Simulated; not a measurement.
## How fast states decay through TeSO6

Aim: relax a made-up compound, TeSO6, and see how good a tunnel barrier it would be. It is built by putting S for part of the Te in the TeO3 structure of space group C2/m, with the volume rescaled by atomic radii. The parent structure comes from the Materials Project.

Calculated with an electronic-structure code; r2SCAN DFT, plane waves, PAW files, in the first sound run; inputs show where later runs differ.

The structure was built from a prototype and need not be the compound's stable phase.

### 1. The starting structure

Symmetry: C2, No. 5, monoclinic system. Conventional cell: a = 4.990 Å, b = 8.638 Å, c = 4.898 Å, α = 90.00°, β = 108.83°, γ = 90.00°. Nearest to Te lie 6 O at 1.88 Å. Nearest to S lie 6 O at 1.88 Å. O has 1 Te at 1.88 Å and 1 S at 1.88 Å nearest. Nearest to O lie 1 S at 1.88 Å and 1 Te at 1.88 Å. Nearest to O lie 1 S at 1.88 Å and 1 Te at 1.88 Å. It derives from TeO3. S for part of the Te in the TeO3 structure of space group C2/m. Farther neighbours and most contacts between anions are not listed.

As a file:

```cif
data_structure
_symmetry_space_group_name_H-M 'C2'
_symmetry_Int_Tables_number 5
_cell_length_a 4.9900
_cell_length_b 8.6383
_cell_length_c 4.8979
_cell_angle_alpha 90.000
_cell_angle_beta 108.835
_cell_angle_gamma 90.000
_cell_volume 199.82
loop_
_atom_site_label
_atom_site_type_symbol
_atom_site_symmetry_multiplicity
_atom_site_Wyckoff_symbol
_atom_site_fract_x
_atom_site_fract_y
_atom_site_fract_z
_atom_site_occupancy
Te1 Te 2 a 0.50000 0.33355 0.00000 1
S1 S 2 a 0.50000 0.66645 0.00000 1
O1 O 4 c 0.23970 0.18939 0.77584 1
O2 O 4 c 0.19126 0.00000 0.22564 1
O3 O 4 c 0.76030 0.81061 0.22416 1
```

### 2. Cell and atoms at rest

The substituted atoms don't fit the parent's cell, so cell and atoms relax together. A small smearing keeps the run stable in case the gap closes on the way.

input.yaml

```yaml
crystal:
  lattice:
    - [2.4950085319, -4.319125918, 0.0]
    - [2.4950085319, 4.319125918, 0.0]
    - [-1.5812292017, 0.0, 4.6356355522]
  atoms:
    - { symbol: Te, position: [0.16645115, 0.83354885, 0.0] }
    - { symbol: S, position: [0.83354885, 0.16645115, 0.0] }
    - { symbol: O, position: [0.05030492, 0.42909057, 0.77584283] }
    - { symbol: O, position: [0.19125752, 0.19125752, 0.2256384] }
    - { symbol: O, position: [0.94969508, 0.57090943, 0.22415717] }
    - { symbol: O, position: [0.42909057, 0.05030492, 0.77584283] }
    - { symbol: O, position: [0.57090943, 0.94969508, 0.22415717] }
    - { symbol: O, position: [0.80874248, 0.80874248, 0.7743616] }
kpoints:
  mp_grid: { grid: [6, 6, 6] }
scf:
  occupations: { method: gaussian, width: 0.03 }
hamiltonian:
  xc: r2scan
output:
  forces: true
  stress: true
relax:
  f_tol: 0.02
  max_steps: 60
  cell: {}
```

On the command line:

```bash
$ dft run input.yaml --threads 2 --pin off --max-ram 4096MiB --backend cpu --events-out ev --progress --plain --runs-dir out
```

Numbers of over 12 decimals in the logs are rounded to 6 here.

The log of the run:

```text
Engine: dft, aarch64-unknown-linux-gnu
Pseudopotentials: kind: paw
Pseudopotential: Te, paw, valence charge 16, recommended cutoff 500 eV (meta_gga), Te.paw
Pseudopotential: S, paw, valence charge 6, recommended cutoff 500 eV (meta_gga), S.paw
Pseudopotential: O, paw, valence charge 6, recommended cutoff 500 eV (meta_gga), O.paw
Functional definition: r2SCAN
  parameter k0 = 0.174
  parameter k1 = 0.065
  parameter a1 = 4.9479
  exchange = r2scan_x(k0 = k0, k1 = k1, a1 = a1)
  correlation = r2scan_c
Crystal: 8 atoms, lattice volume = 99.910 Å³
Basis set: ecut = 500 eV, 2511 PW (Γ), exchange–correlation on 160×160×144 points (64 copies of the dense FFT grid, shifted against one another)
Bands: 37, of which v1, the nominal top of the filled ones, is band 29 counted from 1 (28 counted from 0)
Symmetry: 2 space group operations
Space group: C2 (ITA 5), of the structure as read, at distance tolerance 4.6e-5 Å
k-points: 68 of 216 (time reversal used)
Non-local potential: Te, projectors of the file, l = 0: 2, l = 1: 2, l = 2: 2, l = 3: 2
Non-local potential: S, projectors of the file, l = 0: 2, l = 1: 2, l = 2: 2
Non-local potential: O, projectors of the file, l = 0: 2, l = 1: 2, l = 2: 1
PAW form: soft (Blöchl's): semilocal exchange-correlation on the pseudo side does not see the compensation charge
PAW frozen core: Te, regenerated for the run's functional (the file was generated under x = pbe(κ = 0.804, μ = 0.219515), c = pbe(β = 0.066725))
PAW frozen core: S, regenerated for the run's functional (the file was generated under x = pbe(κ = 0.804, μ = 0.219515), c = pbe(β = 0.066725))
PAW frozen core: O, regenerated for the run's functional (the file was generated under x = pbe(κ = 0.804, μ = 0.219515), c = pbe(β = 0.066725))
PAW one-centre angular grid: Te, 590 points (default); XC on 160 Gauss nodes
PAW one-centre angular grid: S, 302 points (default); XC on 160 Gauss nodes
PAW one-centre angular grid: O, 302 points (default); XC on 160 Gauss nodes
Initial density: superposition of atomic densities (neutral atoms: chi_scale 0, normalization atom), corrected by the library's trained network
Initial wavefunctions: pseudopotential atomic-orbital guess
Functional: x = r2scan, c = r2scan; τ floored in thin density (d = 2e-4 eV/Å³)
SCF iter   1: F=—  HF=-11299.621565 eV  |F-HF|=—  |Δ(HF+E_count)|=         —  Δρ=1.34e-2  dr2=2.07e-1  dr2_τ=4.96e-1  ethr=1.77e-3  ⟨swp⟩=7.4  Hψ=13223  notcnv=0  defer=4
preconditioner: auto → Resta (q_TF=auto, 2.492 Å⁻¹)  ε∞=3.9  [insulator: Δε(μ)=1.785 eV  Ē_g=15.056 eV  σ=0.030 eV  W_gap=1.00  n_scr=20 (ndim 8)  ℏωp=25.7 eV  f_vac=0.131  D(μ)=0.00/eV (n_scr^D=0)  ε∞_Penn≈3.9]
SCF iter   2: F=—  HF=-11299.731511 eV  |F-HF|=—  |Δ(HF+E_count)|=   1.10e-1  Δρ=6.85e-3  dr2=2.36e-2  dr2_τ=4.75e-3  ethr=3.56e-4  ⟨swp⟩=2.9  Hψ=4939  notcnv=0  defer=204
SCF iter   3: F=—  HF=-11299.731048 eV  |F-HF|=—  |Δ(HF+E_count)|=   4.63e-4  Δρ=2.77e-3  dr2=4.89e-3  dr2_τ=3.13e-4  ethr=4.07e-5  ⟨swp⟩=3.0  Hψ=3916  notcnv=0
automatic band count: iteration 3 solves 34 bands in place of 37: the levels show a gap, and the empty bands left out lie too high to hold charge; the band table lists the bands solved (type scf.n_extra_bands for more)
SCF iter   4: F=—  HF=-11299.730781 eV  |F-HF|=—  |Δ(HF+E_count)|=   2.67e-4  Δρ=3.55e-4  dr2=9.30e-5  dr2_τ=1.14e-5  ethr=8.43e-6  ⟨swp⟩=2.0  Hψ=3484  notcnv=0
SCF iter   5: F=—  HF=-11299.730826 eV  |F-HF|=—  |Δ(HF+E_count)|=   4.52e-5  Δρ=2.72e-4  dr2=6.96e-5  dr2_τ=8.27e-6  ethr=1.60e-7  ⟨swp⟩=2.0  Hψ=3982  notcnv=0
SCF iter   6: F=—  HF=-11299.730820 eV  |F-HF|=—  |Δ(HF+E_count)|=   6.55e-6  Δρ=8.89e-5  dr2=8.07e-6  dr2_τ=7.84e-7  ethr=1.20e-7  ⟨swp⟩=2.3  Hψ=3387  notcnv=0
SCF iter   7: F=—  HF=-11299.730821 eV  |F-HF|=—  |Δ(HF+E_count)|=   1.38e-6  Δρ=2.13e-5  dr2=6.24e-7  dr2_τ=3.30e-8  ethr=1.39e-8  ⟨swp⟩=2.0  Hψ=3422  notcnv=0
SCF iter   8: F=-11299.730821 eV  HF=-11299.730821 eV  |F-HF|=3.97e-8  |Δ(HF+E_count)|=   1.79e-7  Δρ=8.86e-6  dr2=6.59e-8  dr2_τ=4.78e-9  ethr=1.72e-10  ⟨swp⟩=5.0  Hψ=9066  notcnv=0
SCF 1 converged in 8 iterations: F = -11299.730821 eV  dr2 = 6.59e-8
  greatest PAW one-centre occupation: 0.998 electrons in one spin orbital (limit 2), on the Te atom at site 0 (counted from 0), in its partial waves of l = 2
relax step   1: F+E_penalty+E_count = -11299.73082138 eV  Δ(F+E_penalty+E_count) = +0.000e0 eV  max|allowed force component| = 3.690e0 eV/Å  Δτ_max = 0.0000 Å  P = -5.330 GPa  Ω = 99.910 Å³  (8 SCF iters, dr2 threshold 1.00e-7 eV, accepted)
Crystal: 8 atoms, lattice volume = 97.016 Å³
Basis set: ecut = 500 eV, 2479 PW (Γ), exchange–correlation on 160×160×144 points (64 copies of the dense FFT grid, shifted against one another)
Initial density: handed on by an earlier stage of this run
Initial wavefunctions: those handed on with the density
iter 1 solved again at ethr=4.21e-4 eV; its pass at ethr=3.10e-3 eV (dr2=2.44e-1 eV) is discarded
SCF iter   1: F=—  HF=-11301.405595 eV  |F-HF|=—  |Δ(HF+E_count)|=         —  Δρ=2.99e-2  dr2=2.45e-1  dr2_τ=2.15e0  ethr=4.21e-4  ⟨swp⟩=1.2  Hψ=15392  notcnv=0
automatic band count: iteration 1 solves 33 bands in place of 37: the levels show a gap, and the empty bands left out lie too high to hold charge; the band table lists the bands solved (type scf.n_extra_bands for more)
preconditioner: auto → Resta (q_TF=auto, 2.504 Å⁻¹)  ε∞=4.9  [insulator: Δε(μ)=2.817 eV  Ē_g=13.275 eV  σ=0.030 eV  W_gap=1.00  n_scr=20 (ndim 8)  ℏωp=26.1 eV  f_vac=0.134  D(μ)=0.00/eV (n_scr^D=0)  ε∞_Penn≈4.9]
SCF iter   2: F=—  HF=-11301.199591 eV  |F-HF|=—  |Δ(HF+E_count)|=   2.06e-1  Δρ=1.50e-2  dr2=4.76e-2  dr2_τ=7.07e-3  ethr=4.21e-4  ⟨swp⟩=2.7  Hψ=3964  notcnv=0
SCF iter   3: F=—  HF=-11301.216617 eV  |F-HF|=—  |Δ(HF+E_count)|=   1.70e-2  Δρ=2.17e-3  dr2=1.70e-3  dr2_τ=3.23e-4  ethr=8.21e-5  ⟨swp⟩=2.1  Hψ=3506  notcnv=0
SCF iter   4: F=—  HF=-11301.217680 eV  |F-HF|=—  |Δ(HF+E_count)|=   1.06e-3  Δρ=6.40e-4  dr2=3.24e-4  dr2_τ=3.76e-5  ethr=2.94e-6  ⟨swp⟩=2.0  Hψ=3665  notcnv=0
SCF iter   5: F=—  HF=-11301.217744 eV  |F-HF|=—  |Δ(HF+E_count)|=   6.45e-5  Δρ=3.80e-4  dr2=1.34e-4  dr2_τ=1.70e-5  ethr=5.58e-7  ⟨swp⟩=2.0  Hψ=3677  notcnv=0
SCF iter   6: F=—  HF=-11301.217738 eV  |F-HF|=—  |Δ(HF+E_count)|=   6.02e-6  Δρ=1.28e-4  dr2=1.70e-5  dr2_τ=1.79e-6  ethr=2.31e-7  ⟨swp⟩=2.0  Hψ=3289  notcnv=0
SCF iter   7: F=—  HF=-11301.217742 eV  |F-HF|=—  |Δ(HF+E_count)|=   3.75e-6  Δρ=5.75e-5  dr2=3.29e-6  dr2_τ=3.61e-7  ethr=2.93e-8  ⟨swp⟩=2.0  Hψ=3402  notcnv=0
[...]
SCF iter   8: F=-11301.949311 eV  HF=-11301.949310 eV  |F-HF|=1.35e-7  |Δ(HF+E_count)|=   1.41e-6  Δρ=1.10e-5  dr2=1.89e-7  dr2_τ=5.22e-9  ethr=1.38e-9  ⟨swp⟩=5.0  Hψ=8992  notcnv=0
SCF 3 converged in 8 iterations: F = -11301.949311 eV  dr2 = 1.89e-7
relax step   3: F+E_penalty+E_count = -11301.94931058 eV  Δ(F+E_penalty+E_count) = -7.316e-1 eV  max|allowed force component| = 1.545e0 eV/Å  Δτ_max = 0.1880 Å  P = +6.441 GPa  Ω = 97.765 Å³  energy of the carried Pulay correction = +1.371e-3 eV  (8 SCF iters, dr2 threshold 8.00e-7 eV, accepted)
[...]
relax step   4: F+E_penalty+E_count = -11302.16514249 eV  Δ(F+E_penalty+E_count) = -2.158e-1 eV  max|allowed force component| = 3.829e-1 eV/Å  Δτ_max = 0.0790 Å  P = -3.269 GPa  Ω = 97.593 Å³  energy of the carried Pulay correction = +1.482e-3 eV  (7 SCF iters, dr2 threshold 8.00e-7 eV, accepted)
[...]
relax step   5: F+E_penalty+E_count = -11302.19939213 eV  Δ(F+E_penalty+E_count) = -3.425e-2 eV  max|allowed force component| = 9.955e-2 eV/Å  Δτ_max = 0.0209 Å  P = -0.670 GPa  Ω = 97.146 Å³  energy of the carried Pulay correction = +1.771e-3 eV  (6 SCF iters, dr2 threshold 8.00e-7 eV, accepted)
[...]
relax step   6: F+E_penalty+E_count = -11302.20100053 eV  Δ(F+E_penalty+E_count) = -1.608e-3 eV  max|allowed force component| = 1.378e-2 eV/Å  Δτ_max = 0.0089 Å  P = -0.009 GPa  Ω = 97.181 Å³  energy of the carried Pulay correction = +1.749e-3 eV  (6 SCF iters, dr2 threshold 8.00e-7 eV, accepted)
[...]
relax step   7: F+E_penalty+E_count = -11302.20131830 eV  Δ(F+E_penalty+E_count) = -3.178e-4 eV  max|allowed force component| = 7.999e-3 eV/Å  Δτ_max = 0.0046 Å  P = +0.070 GPa  Ω = 97.051 Å³  energy of the carried Pulay correction = +1.833e-3 eV  (6 SCF iters, dr2 threshold 1.60e-8 eV, accepted)
[...]
relax step   8: F+E_penalty+E_count = -11302.20140980 eV  Δ(F+E_penalty+E_count) = -9.149e-5 eV  max|allowed force component| = 3.232e-2 eV/Å  Δτ_max = 0.0083 Å  P = -0.028 GPa  Ω = 97.207 Å³  energy of the carried Pulay correction = +1.732e-3 eV  (7 SCF iters, dr2 threshold 3.72e-8 eV, accepted)
[...]
relax step   9: F+E_penalty+E_count = -11302.20156520 eV  Δ(F+E_penalty+E_count) = -1.554e-4 eV  max|allowed force component| = 4.172e-3 eV/Å  Δτ_max = 0.0026 Å  P = -0.004 GPa  Ω = 97.040 Å³  energy of the carried Pulay correction = +1.841e-3 eV  (5 SCF iters, dr2 threshold 6.53e-8 eV, accepted)
Basis set: ecut = 500 eV, 2461 PW (Γ), exchange–correlation on 144×144×160 points (64 copies of the dense FFT grid, shifted against one another)
Initial wavefunctions: pseudopotential atomic-orbital guess (no wavefunctions were taken with the density)
iter 1 solved again at ethr=2.03e-7 eV; its pass at ethr=3.10e-3 eV (dr2=1.18e-4 eV) is discarded
SCF iter   1: F=—  HF=-11302.198155 eV  |F-HF|=—  |Δ(HF+E_count)|=         —  Δρ=3.11e-4  dr2=5.71e-6  dr2_τ=2.55e-5  ethr=2.03e-7  ⟨swp⟩=4.0  Hψ=20264  notcnv=0
preconditioner: auto → Resta (q_TF=auto, 2.504 Å⁻¹)  ε∞=3.5  [insulator: Δε(μ)=3.211 eV  Ē_g=16.486 eV  σ=0.030 eV  W_gap=1.00  n_scr=20 (ndim 8)  ℏωp=26.1 eV  f_vac=0.184  D(μ)=0.00/eV (n_scr^D=0)  ε∞_Penn≈3.5]
SCF iter   2: F=—  HF=-11302.198936 eV  |F-HF|=—  |Δ(HF+E_count)|=   7.81e-4  Δρ=1.59e-4  dr2=1.50e-6  dr2_τ=1.11e-5  ethr=9.84e-9  ⟨swp⟩=2.0  Hψ=4221  notcnv=0
SCF iter   3: F=—  HF=-11302.199024 eV  |F-HF|=—  |Δ(HF+E_count)|=   8.80e-5  Δρ=1.30e-5  dr2=8.97e-8  dr2_τ=3.35e-8  ethr=2.59e-9  ⟨swp⟩=2.0  Hψ=4148  notcnv=0
SCF iter   4: F=—  HF=-11302.199024 eV  |F-HF|=—  |Δ(HF+E_count)|=   1.14e-7  Δρ=3.43e-6  dr2=6.36e-9  dr2_τ=1.64e-9  ethr=1.55e-10  ⟨swp⟩=2.0  Hψ=3829  notcnv=0
SCF iter   5: F=—  HF=-11302.199024 eV  |F-HF|=—  |Δ(HF+E_count)|=   1.00e-8  Δρ=1.38e-6  dr2=1.40e-9  dr2_τ=2.40e-10  ethr=1.10e-11  ⟨swp⟩=2.0  Hψ=4049  notcnv=0
SCF iter   6: F=—  HF=-11302.199024 eV  |F-HF|=—  |Δ(HF+E_count)|=  4.64e-10  Δρ=3.76e-7  dr2=2.29e-10  dr2_τ=1.74e-11  ethr=2.41e-12  ⟨swp⟩=2.0  Hψ=3534  notcnv=0
SCF iter   7: F=-11302.199024 eV  HF=-11302.199024 eV  |F-HF|=3.27e-11  |Δ(HF+E_count)|=  2.36e-10  Δρ=1.68e-7  dr2=2.48e-11  dr2_τ=3.14e-12  ethr=1.00e-12  ⟨swp⟩=4.9  Hψ=8892  notcnv=0
SCF 10 converged in 7 iterations: F = -11302.199024 eV  dr2 = 2.48e-11
relax step  10: F+E_penalty+E_count = -11302.19902395 eV  Δ(F+E_penalty+E_count) = +2.541e-3 eV  max|allowed force component| = 4.140e-3 eV/Å  Δτ_max = 0.0000 Å  P = +0.018 GPa  Ω = 97.040 Å³  stress off target by 2.69e-2 GPa  SCF on the basis re-selected at this cell (its energy is not comparable with the rows above)  (7 SCF iters)
basis re-selected at this cell: Δ(F+E_penalty+E_count) = +2.541e-3 eV, ΔP = +0.022 GPa vs the last step (what re-selecting the basis moved, of the pressure what is left beyond the Pulay correction that the steps carried, after the strain that the cell walked since its last selection, with what the two solves' SCF thresholds leave and, on support functions, any second-order correction that the steps lacked; it is no measure of the basis error at this ecutwfc). The dense FFT grid was sized anew with the basis: this SCF ran on 36×36×40 points, the steps before it on 40×40×36, so part of this shift can come from that change (see relax.cell in the input reference). [rest of the remark cut]
SCF converged after 7 iterations
Free energy (F): -11302.199024 eV
Harris-Foulkes:  -11302.199024 eV  (|F-HF|=3.27e-11)
Internal energy: -11302.199024 eV  (E = F + TS)
E sigma→0 (E₀):  -11302.199024 eV
Fermi energy:    6.120268 eV
--- Per-component energies (eV) ---
  E_band       = -500.240002
  E_kinetic    = 1361.605916
  E_local      = -4628.829355  (includes V_loc(G=0)·N_el)
  E_nonlocal   = 1.163450
  E_hartree    = 2090.584244
  E_xc         = -646.513223
  E_vxc        = -843.103832  (∫ρ·V_xc dr)
  E_paw        = -6261.079897  (= ΣΔE_a)
  E_vpaw       = -626.159541  (= ΣTr[D̂ρ^β])
  E_aug_tail   = 0.005902  (compensation charges beyond the density's cutoff)
  E_vtau       = 53.908782  (kinetic-family band-sum trace: ∫τ·v_τ [+ j·A + Jᵃ·Aᵃ] dr)
  E_ewald      = -3219.119503
  E_core_change = -0.016557  (= ΣΔE_core)
  E_smearing   = -0.000000  (= −TS)
  E_closure    = 0.000000  (closes the sum)
  Σ components = -11302.199024   (vs F -11302.199024, Δ=0.00e0)
--- Forces (eV/Å), atoms counted from 1 ---
  atom   1  Te    -0.00000000     0.00070342    -0.00000000
  atom   2  S      0.00000000     0.00414186     0.00000000
  atom   3  O      0.00130891    -0.00100080    -0.00184115
  atom   4  O      0.00073241    -0.00148215     0.00105072
  atom   5  O      0.00008703     0.00006577     0.00035868
  atom   6  O     -0.00008703     0.00006577    -0.00035868
  atom   7  O     -0.00130891    -0.00100080     0.00184115
  atom   8  O     -0.00073241    -0.00148215    -0.00105072
  max |Σ_I F_I| component: 1.09e-5 eV/Å
--- Stress (GPa, compression-positive) ---
        0.023488       0.000000      -0.006680
        0.000000       0.015896      -0.000000
       -0.006686      -0.000000       0.013682
  P = ⅓ Tr σ = 0.0177 GPa (0.177 kbar)
--- Relaxed structure (9 steps of the walk, 9 accepted, 1 SCFs on fresh bases) ---
  F+E_penalty+E_count = -11302.19902395 eV   max|allowed force component| = 4.140e-3 eV/Å   (the final SCF, on the basis selected at the relaxed cell)
  cell:  # Å, volume = 97.0396 Å³
    - [2.403220, -4.161311, -0.041900]
    - [2.403220, 4.161311, -0.041900]
    - [-1.600906, 5.417690963965991e-17, 4.879627]
  atoms:
    - { symbol: Te, position: [0.166543, 0.833457, 0.0] }
    - { symbol: S, position: [0.833530, 0.166470, -1.734723475976807e-18] }
    - { symbol: O, position: [0.033317, 0.387849, 0.795884] }
    - { symbol: O, position: [0.176554, 0.216850, 0.205950] }
    - { symbol: O, position: [0.926788, 0.532033, 0.206149] }
    - { symbol: O, position: [0.467967, 0.073212, 0.793851] }
    - { symbol: O, position: [0.612151, 0.966683, 0.204116] }
    - { symbol: O, position: [0.783150, 0.823446, 0.794050] }
```

Elapsed: 3.1 min, on 2 threads of Arm Neoverse V2, shared host; peak memory 0.69 GiB; 6.3 min of CPU time.

The steps of the relaxation:

```
step  energy less that of the first step (eV)  largest force component (eV/Å)  pressure (GPa)  volume (Å³)
   1                                   0.0000                          3.6903           -5.33        99.91
   2                                  -1.4869                          1.9250           -8.24        97.02
   3                                  -2.2185                          1.5454            6.44        97.76
   4                                  -2.4343                          0.3829           -3.27        97.59
   5                                  -2.4686                          0.0995           -0.67        97.15
   6                                  -2.4702                          0.0138           -0.01        97.18
   7                                  -2.4705                          0.0080            0.07        97.05
   8                                  -2.4706                          0.0323           -0.03        97.21
   9                                  -2.4707                          0.0042            0.00        97.04
 10*                                  -2.4682                          0.0041            0.02        97.04
```

Relaxation steps marked * repeat the geometry before them on a plane-wave basis chosen anew for their cell, so energy and pressure can jump there.

The run keeps the 2 symmetry operations that it works with, so distortions that break them were not tested.

```
     cell as run  before  after  change
           a (Å)   4.988  4.806  -3.7 %
           b (Å)   4.988  4.806  -3.7 %
           c (Å)   4.898  5.136  +4.9 %
           α (°)   99.29  99.45  +0.2 %
           β (°)   99.29  99.45  +0.2 %
volume (Å³/atom)   12.49  12.13  -2.9 %
```

The atoms that moved most (Å, as changes of fractional coordinates times the final cell):

```
atom      dx      dy      dz  length
  O3  -0.172  -0.101   0.100   0.223
  O7   0.172  -0.101  -0.100   0.223
  O8  -0.058   0.168   0.097   0.202
  O4   0.058   0.168  -0.097   0.202
  O5  -0.120  -0.066  -0.085   0.161
  O6   0.120  -0.066   0.085   0.161
```

Numbers from this step:

| Quantity | Value |
| --- | --- |
| free energy | -11302.1990 eV |
| Fermi energy | 6.120 eV |
| pressure | 0.01769 GPa |

The largest force component on a free atom ends at 0.0041 eV/Å.

[end of part 1 of 4]

[Logs are printed without paths, hosts, clocks, repeated set-up lines and the standing remarks that a program may print on its own settings, such as how far it seeks lower states.]

[Hosts, paths, dates, database ids (printed as entryN), source tags and the programs' standing remarks are cut or masked in the printed files.]
